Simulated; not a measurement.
**A SrO/KF heterostructure: alignment and tunnelling**

Is the second crystal in SrO/KF a barrier for electrons, for holes, or both? The lead is SrO rock salt(001) and the layer set into it KF rock salt(001), on a common net of side 3.677 Å (+0.0 % and -4.1 % against typed lattice constants near PBE's). Layer spacings come from each crystal relaxed along the normal on that net, and the joins take the mean spacing. The first steps treat the bulk crystals alone. LDA has lattice constants of its own, so the true strain differs.

Calculated with an electronic-structure code; LDA DFT, plane waves, PAW files, in the first sound run; inputs show where later runs differ.

### Step 1. Set-up

Symmetry: I4/mmm, No. 139, tetragonal system. Conventional cell: a = 3.677 Å, b = 3.677 Å, c = 5.574 Å, α = 90.00°, β = 90.00°, γ = 90.00°. Nearest to F lie 6 K at 2.60 to 2.79 Å. Nearest to K lie 6 F at 2.60 to 2.79 Å. Farther neighbours and most contacts between anions are not listed.

### Step 2. Relaxing along the normal, strain -0.0406, crystal KF rock salt(001)

The crystal is held to the common net and relaxed along the normal.

input.yaml

```yaml
crystal:
  lattice:
    - [3.677, 0.0, 0.0]
    - [0.0, 3.677, 0.0]
    - [0.0, 0.0, 5.5739557118]
  atoms:
    - { symbol: F, position: [0.0, 0.0, 0.0] }
    - { symbol: K, position: [0.5, 0.5, 0.0] }
    - { symbol: F, position: [0.5, 0.5, 0.5] }
    - { symbol: K, position: [0.0, 0.0, 0.5] }
kpoints:
  mp_grid: { grid: [6, 6, 4] }
scf:
  occupations: { method: fixed }
  max_iter: 120
hamiltonian:
  xc: lda
output: {}
relax:
  f_tol: 0.01
  max_steps: 40
  cell: { fix: [a, b, angles] }
```

Run with:

```console
$ dft run input.yaml --threads 4 --pin off --max-ram 10240MiB --backend cpu --events-out ev --progress --plain --runs-dir out
```

Numbers of over 12 decimals in the logs are rounded to 6 here.

What it wrote:

```text
Engine: dft, x86_64-unknown-linux-gnu
Pseudopotentials: kind: paw
Pseudopotential: F, paw, valence charge 7, recommended cutoff 420 eV (normal), F.paw
Pseudopotential: K, paw, valence charge 9, recommended cutoff 420 eV (normal), K.paw
Functional definition: SPW92
  exchange = slater_x
  correlation = pw_c
Crystal: 4 atoms, lattice volume = 75.362 Å³
Basis set: ecut = 420 eV, 1475 PW (Γ)
Bands: 20, of which v1, the nominal top of the filled ones, is band 16 counted from 1 (15 counted from 0)
Symmetry: 32 space group operations
Space group: I4/mmm (ITA 139), of the structure as read, at distance tolerance 4.2e-5 Å
k-points: 30 of 144
Non-local potential: F, projectors of the file, l = 0: 2, l = 1: 2, l = 2: 1
Non-local potential: K, projectors of the file, l = 0: 3, l = 1: 2, l = 2: 2
PAW form: soft (Blöchl's): semilocal exchange-correlation on the pseudo side does not see the compensation charge
PAW frozen core: F, regenerated for the run's functional, and the local potential with it (the file was generated under x = pbe(κ = 0.804, μ = 0.219515), c = pbe(β = 0.066725))
PAW frozen core: K, regenerated for the run's functional, and the local potential with it (the file was generated under x = pbe(κ = 0.804, μ = 0.219515), c = pbe(β = 0.066725))
PAW one-centre angular grid: F, 110 points (default); XC on 64 Gauss nodes
PAW one-centre angular grid: K, 110 points (default); XC on 64 Gauss nodes
Initial density: superposition of atomic densities (neutral atoms: chi_scale 0, normalization atom), corrected by the library's trained network
Initial wavefunctions: pseudopotential atomic-orbital guess
Functional: x = slater, c = lda
SCF iter   1: F=—  HF=-4585.497790 eV  |F-HF|=—  |Δ(HF+E_count)|=         —  Δρ=1.62e-2  dr2=1.49e-1  ethr=1.77e-3  ⟨swp⟩=4.5  Hψ=2575  notcnv=0  defer=46
preconditioner: auto → none  [insulator: Δε(μ)=5.514 eV  Ē_g=15.664 eV  n_scr=16 (ndim 8)  ℏωp=22.6 eV  f_vac=0.126  ε∞_Penn≈3.1]
SCF iter   2: F=—  HF=-4585.472168 eV  |F-HF|=—  |Δ(HF+E_count)|=   2.56e-2  Δρ=1.17e-2  dr2=5.67e-2  ethr=4.66e-4  ⟨swp⟩=2.0  Hψ=1324  notcnv=0  defer=53
SCF iter   3: F=—  HF=-4585.455884 eV  |F-HF|=—  |Δ(HF+E_count)|=   1.63e-2  Δρ=2.21e-3  dr2=1.56e-3  ethr=1.77e-4  ⟨swp⟩=2.0  Hψ=1054  notcnv=0  defer=53
SCF iter   4: F=—  HF=-4585.455311 eV  |F-HF|=—  |Δ(HF+E_count)|=   5.73e-4  Δρ=3.30e-4  dr2=3.21e-5  ethr=4.87e-6  ⟨swp⟩=2.9  Hψ=1047  notcnv=0  defer=58
SCF iter   5: F=—  HF=-4585.455297 eV  |F-HF|=—  |Δ(HF+E_count)|=   1.40e-5  Δρ=1.71e-5  dr2=8.13e-8  ethr=1.00e-7  ⟨swp⟩=1.9  Hψ=1032  notcnv=0  defer=3
SCF iter   6: F=-4585.455297 eV  HF=-4585.455297 eV  |F-HF|=9.27e-9  |Δ(HF+E_count)|=   4.57e-8  Δρ=4.81e-6  dr2=1.20e-8  ethr=2.54e-10  ⟨swp⟩=2.0  Hψ=2202  notcnv=0
SCF 1 converged in 6 iterations: F = -4585.455297 eV  dr2 = 1.20e-8
  greatest PAW one-centre occupation: 0.985 electrons in one spin orbital (limit 2), on the K atom at site 3 (counted from 0), in its partial waves of l = 0
relax step   1: F+E_penalty+E_count = -4585.45529734 eV  Δ(F+E_penalty+E_count) = +0.000e0 eV  max|allowed force component| = 1.859e-29 eV/Å  Δτ_max = 0.0000 Å  P = -2.771 GPa  Ω = 75.362 Å³  fix = [a, b, alpha, beta, gamma]  reactions: a -1.865, b -1.865 GPa  (6 SCF iters, dr2 threshold 1.00e-7 eV, accepted)
Crystal: 4 atoms, lattice volume = 71.688 Å³
Basis set: ecut = 420 eV, 1409 PW (Γ)
Initial density: handed on by an earlier stage of this run
Initial wavefunctions: those handed on with the density
iter 1 solved again at ethr=6.09e-5 eV; its pass at ethr=3.10e-3 eV (dr2=1.95e-2 eV) is discarded
SCF iter   1: F=—  HF=-4585.551524 eV  |F-HF|=—  |Δ(HF+E_count)|=         —  Δρ=5.06e-3  dr2=1.98e-2  ethr=6.09e-5  ⟨swp⟩=1.6  Hψ=3054  notcnv=0  defer=23
automatic band count: iteration 1 solves 19 bands in place of 20: the levels show a gap, and the empty bands left out lie too high to hold charge; the band table lists the bands solved (type scf.n_extra_bands for more)
preconditioner: auto → none  [insulator: Δε(μ)=5.987 eV  Ē_g=18.060 eV  n_scr=16 (ndim 8)  ℏωp=24.8 eV  f_vac=0.085  ε∞_Penn≈2.9]
SCF iter   2: F=—  HF=-4585.547526 eV  |F-HF|=—  |Δ(HF+E_count)|=   4.00e-3  Δρ=4.80e-3  dr2=7.93e-3  ethr=6.09e-5  ⟨swp⟩=2.2  Hψ=1059  notcnv=0  defer=29
SCF iter   3: F=—  HF=-4585.545471 eV  |F-HF|=—  |Δ(HF+E_count)|=   2.06e-3  Δρ=1.10e-3  dr2=4.75e-4  ethr=2.48e-5  ⟨swp⟩=2.0  Hψ=1031  notcnv=0  defer=27
SCF iter   4: F=—  HF=-4585.545338 eV  |F-HF|=—  |Δ(HF+E_count)|=   1.32e-4  Δρ=1.68e-4  dr2=6.94e-6  ethr=1.48e-6  ⟨swp⟩=2.5  Hψ=1063  notcnv=0  defer=22
SCF iter   5: F=—  HF=-4585.545340 eV  |F-HF|=—  |Δ(HF+E_count)|=   2.14e-6  Δρ=3.65e-5  dr2=2.82e-7  ethr=1.25e-9  ⟨swp⟩=2.9  Hψ=2228  notcnv=0
SCF iter   6: F=-4585.545341 eV  HF=-4585.545341 eV  |F-HF|=3.37e-11  |Δ(HF+E_count)|=   1.31e-7  Δρ=1.51e-6  dr2=5.90e-10  ethr=8.82e-10  ⟨swp⟩=1.8  Hψ=1794  notcnv=0
SCF 2 converged in 6 iterations: F = -4585.545341 eV  dr2 = 5.90e-10
relax step   2: F+E_penalty+E_count = -4585.54534058 eV  Δ(F+E_penalty+E_count) = -9.004e-2 eV  max|allowed force component| = 3.944e-30 eV/Å  Δτ_max = 0.0000 Å  P = -1.406 GPa  Ω = 71.688 Å³  energy of the carried Pulay correction = +1.051e-2 eV  fix = [a, b, alpha, beta, gamma]  reactions: a -1.077, b -1.077 GPa  (6 SCF iters, dr2 threshold 4.00e-7 eV, accepted)
Crystal: 4 atoms, lattice volume = 68.678 Å³
Basis set: ecut = 420 eV, 1337 PW (Γ)
iter 1 solved again at ethr=3.29e-5 eV; its pass at ethr=3.10e-3 eV (dr2=1.05e-2 eV) is discarded
SCF iter   1: F=—  HF=-4585.563704 eV  |F-HF|=—  |Δ(HF+E_count)|=         —  Δρ=3.86e-3  dr2=1.13e-2  ethr=3.29e-5  ⟨swp⟩=2.2  Hψ=3277  notcnv=0  defer=25
automatic band count: iteration 1 solves 19 bands in place of 20: the levels show a gap, and the empty bands left out lie too high to hold charge; the band table lists the bands solved (type scf.n_extra_bands for more)
preconditioner: auto → none  [insulator: Δε(μ)=6.242 eV  Ē_g=18.202 eV  n_scr=14 (ndim 8)  ℏωp=25.3 eV  f_vac=0.076  ε∞_Penn≈2.9]
SCF iter   2: F=—  HF=-4585.561029 eV  |F-HF|=—  |Δ(HF+E_count)|=   2.67e-3  Δρ=3.57e-3  dr2=4.08e-3  ethr=3.29e-5  ⟨swp⟩=2.3  Hψ=1066  notcnv=0  defer=29
SCF iter   3: F=—  HF=-4585.559988 eV  |F-HF|=—  |Δ(HF+E_count)|=   1.04e-3  Δρ=8.64e-4  dr2=2.99e-4  ethr=1.27e-5  ⟨swp⟩=2.0  Hψ=1037  notcnv=0  defer=29
SCF iter   4: F=—  HF=-4585.559908 eV  |F-HF|=—  |Δ(HF+E_count)|=   7.94e-5  Δρ=1.85e-4  dr2=8.39e-6  ethr=9.36e-7  ⟨swp⟩=2.7  Hψ=1080  notcnv=0  defer=14
SCF iter   5: F=-4585.559909 eV  HF=-4585.559909 eV  |F-HF|=9.90e-8  |Δ(HF+E_count)|=   6.95e-7  Δρ=3.10e-5  dr2=1.86e-7  ethr=1.25e-9  ⟨swp⟩=2.9  Hψ=2446  notcnv=0
SCF 3 converged in 5 iterations: F = -4585.559909 eV  dr2 = 1.86e-7
relax step   3: F+E_penalty+E_count = -4585.55990914 eV  Δ(F+E_penalty+E_count) = -1.457e-2 eV  max|allowed force component| = 5.362e-30 eV/Å  Δτ_max = 0.0000 Å  P = +0.404 GPa  Ω = 68.678 Å³  energy of the carried Pulay correction = +1.953e-2 eV  fix = [a, b, alpha, beta, gamma]  reactions: a -0.317, b -0.317 GPa  (5 SCF iters, dr2 threshold 4.00e-7 eV, accepted)
[...]
relax step   4: F+E_penalty+E_count = -4585.56294187 eV  Δ(F+E_penalty+E_count) = -3.033e-3 eV  max|allowed force component| = 1.731e-29 eV/Å  Δτ_max = 0.0000 Å  P = -0.425 GPa  Ω = 69.889 Å³  energy of the carried Pulay correction = +1.585e-2 eV  fix = [a, b, alpha, beta, gamma]  reactions: a -0.638, b -0.638 GPa  (5 SCF iters, dr2 threshold 4.00e-7 eV, accepted)
[...]
relax step   5: F+E_penalty+E_count = -4585.55495376 eV  Δ(F+E_penalty+E_count) = +7.988e-3 eV  max|allowed force component| = 2.593e-29 eV/Å  Δτ_max = 0.0000 Å  P = -0.667 GPa  Ω = 69.889 Å³  fix = [a, b, alpha, beta, gamma]  reactions: a -0.813, b -0.813 GPa  stress off target by 3.77e-1 GPa on what of the cell is left free  SCF on the basis re-selected at this cell (its energy is not comparable with the rows above)  (6 SCF iters)
[...]
relax step   6: F+E_penalty+E_count = -4585.55604601 eV  Δ(F+E_penalty+E_count) = -1.092e-3 eV  max|allowed force component| = 6.200e-30 eV/Å  Δτ_max = 0.0000 Å  P = -0.494 GPa  Ω = 69.627 Å³  energy of the carried Pulay correction = +7.893e-4 eV  fix = [a, b, alpha, beta, gamma]  reactions: a -0.745, b -0.745 GPa  (4 SCF iters, dr2 threshold 3.55e-7 eV, accepted)
iter 1 solved again at ethr=6.32e-8 eV; its pass at ethr=3.10e-3 eV (dr2=2.02e-5 eV) is discarded
SCF iter   1: F=—  HF=-4585.555390 eV  |F-HF|=—  |Δ(HF+E_count)|=         —  Δρ=3.10e-5  dr2=1.49e-7  ethr=6.32e-8  ⟨swp⟩=3.0  Hψ=4104  notcnv=0  defer=53
preconditioner: auto → none  [insulator: Δε(μ)=6.282 eV  Ē_g=18.434 eV  n_scr=14 (ndim 8)  ℏωp=25.2 eV  f_vac=0.082  ε∞_Penn≈2.9]
SCF iter   2: F=—  HF=-4585.555391 eV  |F-HF|=—  |Δ(HF+E_count)|=   1.13e-6  Δρ=1.57e-5  dr2=5.91e-8  ethr=4.65e-10  ⟨swp⟩=2.0  Hψ=1047  notcnv=0  defer=43
SCF iter   3: F=—  HF=-4585.555391 eV  |F-HF|=—  |Δ(HF+E_count)|=   6.81e-9  Δρ=8.37e-6  dr2=1.84e-8  ethr=1.85e-10  ⟨swp⟩=2.0  Hψ=1020  notcnv=0  defer=43
SCF iter   4: F=—  HF=-4585.555391 eV  |F-HF|=—  |Δ(HF+E_count)|=   2.10e-9  Δρ=5.79e-7  dr2=6.89e-11  ethr=5.75e-11  ⟨swp⟩=2.0  Hψ=1020  notcnv=0  defer=43
SCF iter   5: F=-4585.555391 eV  HF=-4585.555391 eV  |F-HF|=3.64e-12  |Δ(HF+E_count)|=  1.36e-11  Δρ=9.56e-8  dr2=4.27e-12  ethr=1.00e-12  ⟨swp⟩=4.0  Hψ=1902  notcnv=0
SCF 7 converged in 5 iterations: F = -4585.555391 eV  dr2 = 4.27e-12
relax step   7: F+E_penalty+E_count = -4585.55539090 eV  Δ(F+E_penalty+E_count) = +6.551e-4 eV  max|allowed force component| = 2.761e-30 eV/Å  Δτ_max = 0.0000 Å  P = -0.508 GPa  Ω = 69.627 Å³  fix = [a, b, alpha, beta, gamma]  reactions: a -0.751, b -0.751 GPa  stress off target by 2.14e-2 GPa on what of the cell is left free  SCF on the basis re-selected at this cell (its energy is not comparable with the rows above)  (5 SCF iters)
basis re-selected at this cell: Δ(F+E_penalty+E_count) = +6.551e-4 eV, ΔP = -0.014 GPa vs the last step (what re-selecting the basis moved, of the pressure what is left beyond the Pulay correction that the steps carried, after the strain that the cell walked since its last selection, with what the two solves' SCF thresholds leave and, on support functions, any second-order correction that the steps lacked; it is no m [...]
SCF converged after 5 iterations
Free energy (F): -4585.555391 eV
Harris-Foulkes:  -4585.555391 eV  (|F-HF|=3.64e-12)
Internal energy: -4585.555391 eV  (E = F + TS)
E sigma→0 (E₀):  -4585.555391 eV
Fermi energy:    1.695428 eV
--- Per-component energies (eV) ---
  E_band       = -233.463055
  E_kinetic    = 921.410096
  E_local      = -2126.136637  (includes V_loc(G=0)·N_el)
  E_nonlocal   = 182.274303
  E_hartree    = 758.067981
  E_xc         = -424.490297
  E_vxc        = -532.334716  (∫ρ·V_xc dr)
  E_paw        = -1860.197455  (= ΣΔE_a)
  E_vpaw       = -194.816049  (= ΣTr[D̂ρ^β])
  E_aug_tail   = 0.004024  (compensation charges beyond the density's cutoff)
  E_ewald      = -2037.228909
  E_core_change = 0.741503  (= ΣΔE_core)
  E_smearing   = -0.000000  (= −TS)
  E_closure    = 0.000000  (closes the sum)
  Σ components = -4585.555391   (vs F -4585.555391, Δ=0.00e0)
--- Forces (eV/Å), atoms counted from 1 ---
  atom   1  F     -0.00000000    -0.00000000     0.00000000
  atom   2  K     -0.00000000     0.00000000    -0.00000000
  atom   3  F     -0.00000000     0.00000000    -0.00000000
  atom   4  K     -0.00000000    -0.00000000    -0.00000000
  max |Σ_I F_I| component: 1.12e-29 eV/Å
--- Stress (GPa, compression-positive) ---
       -0.750834       0.000000       0.000000
        0.000000      -0.750834      -0.000000
        0.000000      -0.000000      -0.021359
  P = ⅓ Tr σ = -0.5077 GPa (-5.077 kbar)
--- Relaxed structure (5 steps of the walk, 5 accepted, 2 SCFs on fresh bases) ---
  F+E_penalty+E_count = -4585.55539090 eV   max|allowed force component| = 2.761e-30 eV/Å   (the final SCF, on the basis selected at the relaxed cell)
  cell:  # Å, volume = 69.6272 Å³
    - [3.677, 0, 0]
    - [0, 3.677, 0]
    - [0, 0, 5.149812]
  atoms:
    - { symbol: F, position: [0, 0, 0] }
    - { symbol: K, position: [0.5, 0.5, 0] }
    - { symbol: F, position: [0.5, 0.5, 0.5] }
    - { symbol: K, position: [0, 0, 0.5] }
```

The job ended after 2.4 s (4 threads of Intel Xeon 6975P-C (Granite Rapids), shared host; peak memory 0.41 GiB; 7.5 s of CPU time).

The steps of the relaxation:

| step | energy less that of the first step (eV) | largest force component (eV/Å) | pressure (GPa) | volume (Å³) |
| --- | --- | --- | --- | --- |
| 1 | 0.0000 | 0.0000 | -2.77 | 75.36 |
| 2 | -0.0900 | 0.0000 | -1.41 | 71.69 |
| 3 | -0.1046 | 0.0000 | 0.40 | 68.68 |
| 4 | -0.1076 | 0.0000 | -0.43 | 69.89 |
| 5* | -0.0997 | 0.0000 | -0.67 | 69.89 |
| 6 | -0.1007 | 0.0000 | -0.49 | 69.63 |
| 7* | -0.1001 | 0.0000 | -0.51 | 69.63 |

Relaxation steps marked * repeat the geometry before them on a plane-wave basis chosen anew for their cell, so energy and pressure can jump there.

Forces are held to the 32 operations that the run works with; a distortion that breaks them can't arise in this run.

| conventional cell, symmetrised | before | after | change |
| --- | --- | --- | --- |
| a (Å) | 3.677 | 3.677 | +0.0 % |
| b (Å) | 3.677 | 3.677 | +0.0 % |
| c (Å) | 5.574 | 5.150 | -7.6 % |
| volume (Å³/atom) | 18.84 | 17.41 | -7.6 % |

Final coordinates:

```xyz
4
Lattice="3.6770 0.0000 0.0000 0.0000 3.6770 0.0000 0.0000 0.0000 5.1498" Properties=species:S:1:pos:R:3 pbc="T T T"
F     0.0000    0.0000    0.0000
K     1.8385    1.8385    0.0000
F     1.8385    1.8385    2.5749
K     0.0000    0.0000    2.5749
```

Numbers from this step:

```yaml
free_energy: -4585.5554 eV
fermi_energy: 1.695 eV
pressure: -0.5077 GPa
```

### Step 3. Band edges, strain -0.0406, crystal KF rock salt(001)

The band edges of this cell are searched, off the mesh as well.

input.yaml

```yaml
crystal:
  lattice:
    - [3.677, 0.0, 0.0]
    - [0.0, 3.677, 0.0]
    - [0.0, 0.0, 5.149812292]
  atoms:
    - { symbol: F, position: [0.0, 0.0, 0.0] }
    - { symbol: K, position: [0.5, 0.5, 0.0] }
    - { symbol: F, position: [0.5, 0.5, 0.5] }
    - { symbol: K, position: [0.0, 0.0, 0.5] }
kpoints:
  mp_grid: { grid: [8, 8, 6] }
  band_path: { path: [VBM, CBM], npoints: 24 }
scf:
  occupations: { method: fixed }
  max_iter: 120
hamiltonian:
  xc: lda
output:
  eigenvalues: true
checkpoint:
  write: KF.run
  compress: false
  write_wavefunctions: false
```

What it wrote:

```text
[...]
Crystal: 4 atoms, lattice volume = 69.627 Å³
Basis set: ecut = 420 eV, 1377 PW (Γ)
Bands: 20, of which v1, the nominal top of the filled ones, is band 16 counted from 1 (15 counted from 0)
Symmetry: 32 space group operations
[...]
k-points: 60 of 384
[...]
SCF iter   1: F=—  HF=-4585.598853 eV  |F-HF|=—  |Δ(HF+E_count)|=         —  Δρ=1.69e-2  dr2=1.49e-1  ethr=1.77e-3  ⟨swp⟩=4.5  Hψ=5165  notcnv=0  defer=96
[...]
SCF iter   6: F=-4585.555262 eV  HF=-4585.555262 eV  |F-HF|=3.26e-10  |Δ(HF+E_count)|=   6.60e-8  Δρ=3.72e-6  dr2=2.43e-9  ethr=2.06e-10  ⟨swp⟩=3.1  Hψ=5051  notcnv=0
SCF 1 converged in 6 iterations: F = -4585.555262 eV  dr2 = 2.43e-9
[...]
NSCF: frozen V_eff on 40 k-points
[...]
SCF converged after 6 iterations
Free energy (F): -4585.555262 eV
[...]
Internal energy: -4585.555262 eV  (E = F + TS)
E sigma→0 (E₀):  -4585.555262 eV
Fermi energy:    1.695398 eV
[...]
--- Band table (eV; the first three rows and the last of 60) ---
  k-point 0: bands = [... 12 lower, 1.6458, 1.6728, 1.6728, 1.6954, 7.9777, 9.6275, 12.3435, 12.4265]
  k-point 1: bands = [... 12 lower, 1.6412, 1.6412, 1.6631, 1.6631, 8.2593, 9.7543, 11.8747, 12.1641]
  k-point 2: bands = [... 12 lower, 1.6317, 1.6317, 1.6439, 1.6439, 8.9678, 10.1269, 10.9178, 11.4541]
  k-point 59: bands = [... 12 lower, 1.5424, 1.5424, 1.5424, 1.5424, 11.4572, 11.4572, 11.4572, 11.4572]
```

Elapsed: 1.6 s, on 4 threads; peak memory 0.42 GiB; 5 s of CPU time.

This step gave:

```yaml
free_energy: -4585.5553 eV
gap_on_the_k_mesh: 6.282 eV
gap_on_path: 6.282 eV, by band count; negative where bands overlap
edge_places_on_path: 0.002622, 0.01259 1/A along the path
```

Electronic bands along the path, in eV, zero at the Fermi level (highest filled level under fixed occupations); v1 is the highest filled band, c1 the lowest empty one:

| point | v4 | v3 | v2 | v1 | c1 | c2 |
| --- | --- | --- | --- | --- | --- | --- |
| VBM | -0.05 | -0.02 | -0.02 | 0.00 | 6.28 | 7.93 |
| halfway | -0.05 | -0.02 | -0.02 | 0.00 | 6.28 | 7.93 |
| CBM | -0.05 | -0.02 | -0.02 | 0.00 | 6.28 | 7.93 |

The electronic bands as a text plot (rows in eV; labels by their first letter):

```
    7.8 |   +++++++++++++++++++++++++++++++++++++++++++++++++++++
    7.4 |
    7.1 |
    6.8 |
    6.4 |++++++++++++++++++++++++++++++++++++++++++++++++++++++++
    6.1 |
    5.7 |
    5.4 |
    5.1 |
    4.7 |
    4.4 |
    4.1 |
    3.7 |
    3.4 |
    3.1 |
    2.7 |
    2.4 |
    2.0 |
    1.7 |
    1.4 |
    1.0 |
    0.7 |
    0.4 |
    0.0 |********************************************************
         V                                                      C
```

The searched edges give 6.28 eV, as on the mesh.

(Continued in part 2 of 4.)

[Logs are printed without paths, hosts, clocks, repeated set-up lines and the standing remarks that a program may print on its own settings, such as how far it seeks lower states.]

[Hosts, paths, dates, database ids (printed as entryN), source tags and the programs' standing remarks are cut or masked in the printed files.]
